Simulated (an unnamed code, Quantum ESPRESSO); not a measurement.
# puckered GeS, 1 layer: the energy at a withheld member of a series

Method. Quantum ESPRESSO 7.5, PBE, GBRV ultrasoft. Cell and atoms are first relaxed; each strained cell is then held, the other axis too, and the atoms relax in it. A periodic run with 15 Å of vacuum in the starting cell gives the vacuum levels, and bands follow along a path. The series steps strain along the second axis. Energies count from the lowest.

| strain along the second axis | energy (eV) |
| --- | --- |
| -4 % | 0.0405 |
| -3 % | 0.0224 |
| -2 % | 0.0099 |
| -1 % | 0.0026 |
| 0 % | 0.0000 |
| 1 % | 0.0019 |
| 2 % | 0.0078 |
| 3 % | 0.0175 |

**Question.** What is the energy at 4 %?

**Worked estimate.** The rows at 2 % and 3 % give a slope of (0.0175 − (0.0078))/(3 − (2)) = 0.0097, so a straight line gives 0.0272 eV. A parabola through these and the row at 1 % gives 0.0310 eV.

**The withheld run.** 0.0307 eV. The line misses by −0.0035 and the parabola by +0.0003 eV. The parabola does better.

Caveats: Semilocal gaps are too small; the 1×1 cell can't ripple over many cells under compression as a free sheet would. No spin-orbit coupling.

Wall times in the study that this comes from, which may hold more runs than are used here (PBE, GeS, 4 atoms), all on 4 MPI ranks of Arm Neoverse V1, shared host:

| program | run | k-mesh | cutoff | runs | wall time |
| --- | --- | --- | --- | --- | --- |
| Quantum ESPRESSO's pw.x | relaxation of atoms | 8×8×1 | 50 Ry | 9 | 48 s to 3.7 min each |
| Quantum ESPRESSO's pw.x | SCF | 8×8×1 | 40 Ry | 9 | 36 to 38 s each |
| Quantum ESPRESSO's pp.x | post-processing | – | – | 9 | 1.1 s each |
| Quantum ESPRESSO's pw.x | bands at fixed density | – | 40 Ry | 9 | 39 to 40 s each |

Each time is that of one step. Some steps read the files of earlier runs, which need not all be listed here.
